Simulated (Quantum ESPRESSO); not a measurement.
# The valence band of H5C3 as photoemission sees it, part 2 of 15

Aim: the valence spectrum of H5C3 from He I to hard X-rays, and which orbitals make each feature.

Quantum ESPRESSO 7.5; DFT, LDA, plane waves, ultrasoft GBRV pseudopotentials, scalar-relativistic (the session's first sound run).

So far. Step 2 (The base run: self-consistent run): At this level the gap is 4.29 eV on the k-mesh of the self-consistent run, which can miss the band edges.

## Step 3: The base run: levels for the DOS

The levels for the density of states are solved on the fixed potential, without another SCF cycle.

nscf.in reads:

```
&control
  calculation = 'nscf'
  prefix = 'pes'
  outdir = './tmp'
  pseudo_dir = './pp'
  verbosity = 'high'
/
&system
  ibrav = 0
  nat = 32
  ntyp = 2
  ecutwfc = 40.0
  ecutrho = 200.0
  occupations = 'smearing'
  nbnd = 74
  smearing = 'fd'
  degauss = 0.00367
/
&electrons
  conv_thr = 1.9e-07
  mixing_beta = 0.5
  electron_maxstep = 120
  diago_full_acc = .true.
/
ATOMIC_SPECIES
C 12.0110 c_lda_v1.2.uspp.F.UPF
H 1.0080 h_lda_v1.4.uspp.F.UPF
CELL_PARAMETERS angstrom
 6.338450000 0.000000000 0.000000000
 3.038824015 5.628896065 0.000000000
 2.452150157 0.255178670 7.080709641
ATOMIC_POSITIONS crystal
C 0.571000000 0.585800000 0.753600000
C 0.429000000 0.414200000 0.246400000
C 0.489800000 0.834800000 0.798000000
C 0.510200000 0.165200000 0.202000000
C 0.687900000 0.914600000 0.684800000
C 0.312100000 0.085400000 0.315200000
C 0.931200000 0.763900000 0.736400000
C 0.068800000 0.236100000 0.263600000
C 0.992300000 0.505800000 0.759200000
C 0.007700000 0.494200000 0.240800000
C 0.830400000 0.425300000 0.765900000
C 0.169600000 0.574700000 0.234100000
H 0.557100000 0.576300000 0.611600000
H 0.442900000 0.423700000 0.388400000
H 0.442800000 0.516100000 0.851800000
H 0.557200000 0.483900000 0.148200000
H 0.311600000 0.956400000 0.770500000
H 0.688400000 0.043600000 0.229500000
H 0.459100000 0.849200000 0.951800000
H 0.540900000 0.150800000 0.048200000
H 0.720200000 0.898400000 0.531800000
H 0.279800000 0.101600000 0.468200000
H 0.623800000 0.105600000 0.701500000
H 0.376200000 0.894400000 0.298500000
H 0.088500000 0.787000000 0.626700000
H 0.911500000 0.213000000 0.373300000
H 0.928500000 0.824400000 0.868000000
H 0.071500000 0.175600000 0.132000000
H 0.183000000 0.377600000 0.771400000
H 0.817000000 0.622400000 0.228600000
H 0.893600000 0.234800000 0.780200000
H 0.106400000 0.765200000 0.219800000
K_POINTS automatic
8 8 6 0 0 0
```

The run is started by

```
$ OMP_NUM_THREADS=1 mpirun -n 4 pw.x -nk 4 -in nscf.in > nscf.out
```

What it wrote:

```text
[banner, memory and clock lines left out]
Program PWSCF v.7.5 starts

          URL

     Atomic positions and unit cell read from directory:
     ./tmp/pes.save/

     Message from routine setup:
     using ibrav=0 with symmetry is DISCOURAGED, use correct ibrav instead

     G-vector sticks info

     bravais-lattice index     =            0
     lattice parameter (alat)  =      11.9779  a.u.
     unit-cell volume          =    1704.8245 (a.u.)^3
     number of atoms/cell      =           32
     number of atomic types    =            2
     number of electrons       =        68.00
     number of Kohn-Sham states=           74
     kinetic-energy cutoff     =      40.0000  Ry
     charge density cutoff     =     200.0000  Ry
     Exchange-correlation=  SLA  PZ   NOGX NOGC
                           (   1   1   0   0   0   0   0)

     celldm(1)=  11.977935  celldm(2)=   0.000000  celldm(3)=   0.000000
     celldm(4)=   0.000000  celldm(5)=   0.000000  celldm(6)=   0.000000

     crystal axes: (cart. coord. in units of alat)
               a(1) = (   1.000000   0.000000   0.000000 )
               a(2) = (   0.479427   0.888056   0.000000 )
               a(3) = (   0.386869   0.040259   1.117104 )

     reciprocal axes: (cart. coord. in units 2 pi/alat)
               b(1) = (  1.000000 -0.539861 -0.326858 )
               b(2) = (  0.000000  1.126056 -0.040581 )
               b(3) = (  0.000000  0.000000  0.895172 )

     PseudoPot. # 1 for C  read from file:
     ./pp/c_lda_v1.2.uspp.F.UPF
     Pseudo is Ultrasoft + core correction, Zval =  4.0
     Generated by new atomic code, or converted to UPF format
     Using radial grid of  721 points,  4 beta functions with:
                l(1) =   0
                l(2) =   0
                l(3) =   1
                l(4) =   1
     Q(r) pseudized with  8 coefficients,  rinner =    1.100   1.100   1.100

     PseudoPot. # 2 for H  read from file:
     ./pp/h_lda_v1.4.uspp.F.UPF
     Pseudo is Ultrasoft, Zval =  1.0
     Generated by new atomic code, or converted to UPF format
     Using radial grid of  615 points,  2 beta functions with:
                l(1) =   0
                l(2) =   0
     Q(r) pseudized with  8 coefficients,  rinner =    0.700

     atomic species   valence    mass     pseudopotential
     C                 4.00    12.01100     C ( 1.00)
     H                 1.00     1.00800     H ( 1.00)

      2 Sym. Ops., with inversion, found

                                    s                        frac. trans.

      isym =  1     identity

 cryst.   s( 1) = (     1          0          0      )
                  (     0          1          0      )
                  (     0          0          1      )

 cart.    s( 1) = (  1.0000000 -0.0000000  0.0000000 )
                  (  0.0000000  1.0000000 -0.0000000 )
                  (  0.0000000  0.0000000  1.0000000 )

      isym =  2     inversion

 cryst.   s( 2) = (    -1          0          0      )
                  (     0         -1          0      )
                  (     0          0         -1      )

 cart.    s( 2) = ( -1.0000000  0.0000000 -0.0000000 )
                  (  0.0000000 -1.0000000  0.0000000 )
                  (  0.0000000  0.0000000 -1.0000000 )

   Cartesian axes

     site n.     atom                  positions (alat units)
         1        C      tau(   1) = (   1.1433929   0.5505620   0.8418498  )
         2        C      tau(   2) = (   0.7229032   0.3777524   0.2752545  )
         3        C      tau(   3) = (   1.1987472   0.7734754   0.8914492  )
         4        C      tau(   4) = (   0.6675489   0.1548391   0.2256551  )
         5        C      tau(   5) = (   1.3913119   0.8397849   0.7649930  )
         6        C      tau(   6) = (   0.4749842   0.0885295   0.3521113  )
         7        C      tau(   7) = (   1.5823247   0.7080323   0.8226356  )
         8        C      tau(   8) = (   0.2839714   0.2202822   0.2944687  )
         9        C      tau(   9) = (   1.5285052   0.4797430   0.8481056  )
        10        C      tau(  10) = (   0.3377909   0.4485714   0.2689987  )
        11        C      tau(  11) = (   1.3306033   0.4085243   0.8555902  )
        12        C      tau(  12) = (   0.5356927   0.5197902   0.2615141  )
        13        H      tau(  13) = (   1.0700029   0.5364088   0.6832210  )
        14        H      tau(  14) = (   0.7962932   0.3919057   0.4338833  )
        15        H      tau(  15) = (   1.0197673   0.4926180   0.9515494  )
        16        H      tau(  16) = (   0.8465287   0.4356965   0.1655549  )
        17        H      tau(  17) = (   1.0682066   0.8803558   0.8607288  )
        18        H      tau(  18) = (   0.7980895   0.0479586   0.2563754  )
        19        H      tau(  19) = (   1.2344514   0.7924552   1.0632599  )
        20        H      tau(  20) = (   0.6318447   0.1358593   0.0538444  )
        21        H      tau(  21) = (   1.3566542   0.8192388   0.5940761  )
        22        H      tau(  22) = (   0.5096419   0.1090756   0.5230282  )
        23        H      tau(  23) = (   0.9458161   0.1220203   0.7836487  )
        24        H      tau(  24) = (   0.9204799   0.8062942   0.3334556  )
        25        H      tau(  25) = (   0.7082599   0.7241300   0.7000893  )
        26        H      tau(  26) = (   1.1580362   0.2041845   0.4170150  )
        27        H      tau(  27) = (   1.6595420   0.7670577   0.9696465  )
        28        H      tau(  28) = (   0.2067541   0.1612567   0.1474578  )
[...]
Crystallographic axes

     site n.     atom                  positions (cryst. coord.)
         1        C      tau(   1) = (  0.5710000  0.5858000  0.7536000  )
         2        C      tau(   2) = (  0.4290000  0.4142000  0.2464000  )
         3        C      tau(   3) = (  0.4898000  0.8348000  0.7980000  )
         4        C      tau(   4) = (  0.5102000  0.1652000  0.2020000  )
         5        C      tau(   5) = (  0.6879000  0.9146000  0.6848000  )
         6        C      tau(   6) = (  0.3121000  0.0854000  0.3152000  )
         7        C      tau(   7) = (  0.9312000  0.7639000  0.7364000  )
         8        C      tau(   8) = (  0.0688000  0.2361000  0.2636000  )
         9        C      tau(   9) = (  0.9923000  0.5058000  0.7592000  )
        10        C      tau(  10) = (  0.0077000  0.4942000  0.2408000  )
        11        C      tau(  11) = (  0.8304000  0.4253000  0.7659000  )
        12        C      tau(  12) = (  0.1696000  0.5747000  0.2341000  )
[...]
25        H      tau(  25) = (  0.0885000  0.7870000  0.6267000  )
        26        H      tau(  26) = (  0.9115000  0.2130000  0.3733000  )
[...]
-15.2128 -14.9942 -12.5434 -12.4828 -12.4610 -12.3920  -9.4657  -9.4528
    -9.0482  -8.9394  -7.2437  -7.1062  -6.9690  -6.5953  -5.5096  -4.9880
    -4.7296  -4.6036  -4.1762  -4.1540  -3.8513  -3.6115  -3.5446  -3.3885
    -3.2371  -3.0442  -2.1011  -1.9125  -1.8210  -1.7712  -1.5742  -1.4808
    -0.2436  -0.1993   4.3713   4.8819   4.9146   5.6104   6.0660   6.6546
     6.7445   7.0072   7.1559   7.7111   7.7472   8.2050   8.2482   8.7863
     9.1517   9.2480   9.8331   9.9109  10.2231  10.4810  10.5970  10.6807
    10.8507  11.0292  11.2303  11.6414  11.7600  12.5026  12.7903  13.4552
    13.5409  13.5812  14.0573  14.1432  14.3456  14.8580  14.9577  15.0824
    15.4805  15.6120

     occupation numbers
     1.0000   1.0000   1.0000   1.0000   1.0000   1.0000   1.0000   1.0000
     1.0000   1.0000   1.0000   1.0000   1.0000   1.0000   1.0000   1.0000
     1.0000   1.0000   1.0000   1.0000   1.0000   1.0000   1.0000   1.0000
     1.0000   1.0000   1.0000   1.0000   1.0000   1.0000   1.0000   1.0000
     1.0000   1.0000   0.0000   0.0000   0.0000   0.0000   0.0000   0.0000
     0.0000   0.0000   0.0000   0.0000   0.0000   0.0000   0.0000   0.0000
     0.0000   0.0000   0.0000   0.0000   0.0000   0.0000   0.0000   0.0000
[...]
0.0000   0.0000

          k = 0.0000 0.0000 0.1492 (  7287 PWs)   bands (ev):

[...]
15.3953  15.5084

     occupation numbers
[...]
0.0000   0.0000

          k = 0.0000 0.0000 0.2984 (  7283 PWs)   bands (ev):

[...]
15.3390  15.5781

     occupation numbers
[...]
0.0000   0.0000

          k = 0.0000 0.0000-0.4476 (  7260 PWs)   bands (ev):

[...]
15.5544  15.6835

     occupation numbers
[...]
0.0000   0.0000

          k = 0.0000 0.1408-0.0051 (  7281 PWs)   bands (ev):

[...]
15.3389  15.3807

     occupation numbers
[...]
0.0000   0.0000

          k = 0.0000 0.1408 0.1441 (  7279 PWs)   bands (ev):

[...]
15.2229  15.3308

     occupation numbers
[...]
0.0000   0.0000

          k = 0.0000 0.1408 0.2933 (  7275 PWs)   bands (ev):

[...]
15.1541  15.3870

     occupation numbers
[...]
0.0000   0.0000

          k = 0.0000 0.1408-0.4527 (  7262 PWs)   bands (ev):

[...]
15.2656  15.6396

     occupation numbers
[...]
0.0000   0.0000

          k = 0.0000 0.1408-0.3035 (  7266 PWs)   bands (ev):

[...]
occupation numbers
[...]
k = 0.0000 0.1408-0.1543 (  7285 PWs)   bands (ev):

[...]
occupation numbers
[...]
k = 0.0000 0.2815-0.0101 (  7283 PWs)   bands (ev):

[...]
occupation numbers
[...]
k = 0.0000 0.2815 0.1390 (  7271 PWs)   bands (ev):

[...]
occupation numbers
[...]
k = 0.0000 0.2815 0.2882 (  7258 PWs)   bands (ev):

[...]
occupation numbers
[...]
k = 0.0000 0.2815-0.4577 (  7267 PWs)   bands (ev):

[...]
occupation numbers
[...]
k = 0.0000 0.2815-0.3085 (  7287 PWs)   bands (ev):

[...]
occupation numbers
[...]
k = 0.0000 0.2815-0.1593 (  7273 PWs)   bands (ev):

[...]
occupation numbers
[...]
k = 0.0000 0.4223-0.0152 (  7283 PWs)   bands (ev):

[...]
k = 0.0000 0.4223 0.1340 (  7281 PWs)   bands (ev):

[...]
k = 0.0000 0.4223 0.2832 (  7258 PWs)   bands (ev):

[...]
k = 0.0000 0.4223-0.4628 (  7266 PWs)   bands (ev):

[...]
k = 0.0000 0.4223-0.3136 (  7282 PWs)   bands (ev):

[...]
k = 0.0000 0.4223-0.1644 (  7278 PWs)   bands (ev):

[...]
k = 0.0000-0.5630 0.0203 (  7278 PWs)   bands (ev):

[...]
k = 0.0000-0.5630 0.1695 (  7278 PWs)   bands (ev):

[...]
k = 0.0000-0.5630 0.3187 (  7275 PWs)   bands (ev):

[...]
k = 0.0000-0.5630-0.4273 (  7274 PWs)   bands (ev):

[...]
k = 0.1250-0.0675-0.0409 (  7279 PWs)   bands (ev):

[...]
k = 0.1250-0.0675 0.1083 (  7293 PWs)   bands (ev):

[...]
k = 0.1250-0.0675 0.2575 (  7287 PWs)   bands (ev):

[...]
k = 0.1250-0.0675-0.4884 (  7270 PWs)   bands (ev):

[...]
k = 0.1250-0.0675-0.3392 (  7277 PWs)   bands (ev):

[...]
k = 0.1250-0.0675-0.1901 (  7285 PWs)   bands (ev):

[...]
k = 0.1250 0.0733-0.0459 (  7289 PWs)   bands (ev):

[...]
k = 0.1250 0.0733 0.1033 (  7273 PWs)   bands (ev):

[...]
k = 0.1250 0.0733 0.2525 (  7279 PWs)   bands (ev):

[...]
k = 0.1250 0.0733-0.4935 (  7275 PWs)   bands (ev):

[...]
k = 0.1250 0.0733-0.3443 (  7275 PWs)   bands (ev):

[...]
-3.3122  -3.2039  -2.1375
[... cut ...]
000
[...]
k = 0.3750-0.0617 0.0216 (  7283 PWs)   bands (ev):

[...]
k = 0.3750-0.0617 0.1707 (  7294 PWs)   bands (ev):

[...]
k = 0.3750-0.0617-0.5752 (  7290 PWs)   bands (ev):

[...]
k = 0.3750-0.0617-0.4260 (  7297 PWs)   bands (ev):

[...]
k = 0.3750-0.0617-0.2768 (  7293 PWs)   bands (ev):

[...]
k = 0.3750 0.0791-0.1327 (  7286 PWs)   bands (ev):

[...]
occupation numbers
[...]
k = 0.3750 0.0791 0.0165 (  7279 PWs)   bands (ev):

[...]
occupation numbers
[...]
k = 0.3750 0.0791 0.1657 (  7292 PWs)   bands (ev):

[...]
occupation numbers
[...]
k = 0.3750 0.0791-0.5803 (  7308 PWs)   bands (ev):

[...]
occupation numbers
[...]
k = 0.3750 0.0791-0.4311 (  7296 PWs)   bands (ev):

[...]
14.8240  14.8468

     occupation numbers
[...]
0.0000   0.0000

          k = 0.3750 0.0791-0.2819 (  7286 PWs)   bands (ev):

[...]
14.7853  15.1732

     occupation numbers
[...]
0.0000   0.0000

          k = 0.3750 0.2198-0.1378 (  7294 PWs)   bands (ev):

[...]
14.9919  15.1283

     occupation numbers
[...]
0.0000   0.0000

          k = 0.3750 0.2198 0.0114 (  7288 PWs)   bands (ev):

[...]
14.9523  15.0222

     occupation numbers
[...]
0.0000   0.0000   0.0000   0.0000   0.0000   0.0000   0.0000   0.0000
     0.0000   0.0000   0.0000   0.0000   0.0000   0.0000   0.0000   0.0000
     0.0000   0.0000

          k = 0.3750 0.2198 0.1606 (  7294 PWs)   bands (ev):

   -15.1105 -14.9882 -12.6798 -12.6611 -12.5094 -12.4402  -9.5249  -9.4369
    -8.9219  -8.7878  -6.8721  -6.7507  -6.5585  -6.5056  -5.2477  -4.9653
    -4.9278  -4.7567  -4.4084  -4.3455  -3.9445  -3.8281  -3.7026  -3.6101
    -3.5200  -3.1804  -2.2527  -2.0736  -1.9459  -1.8445  -1.5475  -1.4801
    -0.2543  -0.1720   4.6998   4.9433   5.4477   5.9763   6.2945   6.4456
     6.8387   7.1871   7.5645   8.0259   8.3305   8.3408   8.6172   8.7540
     9.1644   9.2804   9.6077   9.7392  10.
```

Run time: 9.7 min. Hardware: 4 MPI ranks of Arm Neoverse V1, shared host.

(Continued in part 3 of 15.)

[Logs are printed without paths, hosts, clocks, repeated set-up lines and the standing remarks that a program may print on its own settings, such as how far it seeks lower states.]

[Hosts, paths, dates, database ids (printed as entryN), source tags and the programs' standing remarks are cut or masked in the printed files.]

[Maps of the electrostatic potential energy from the unnamed code leave out the sawtooth potential of an applied field or a dipole correction, so their vacuum need not be flat; work functions include it.]

[Peak lists hold at most the 14 tallest peaks of each spectrum; further lines can be left out.]
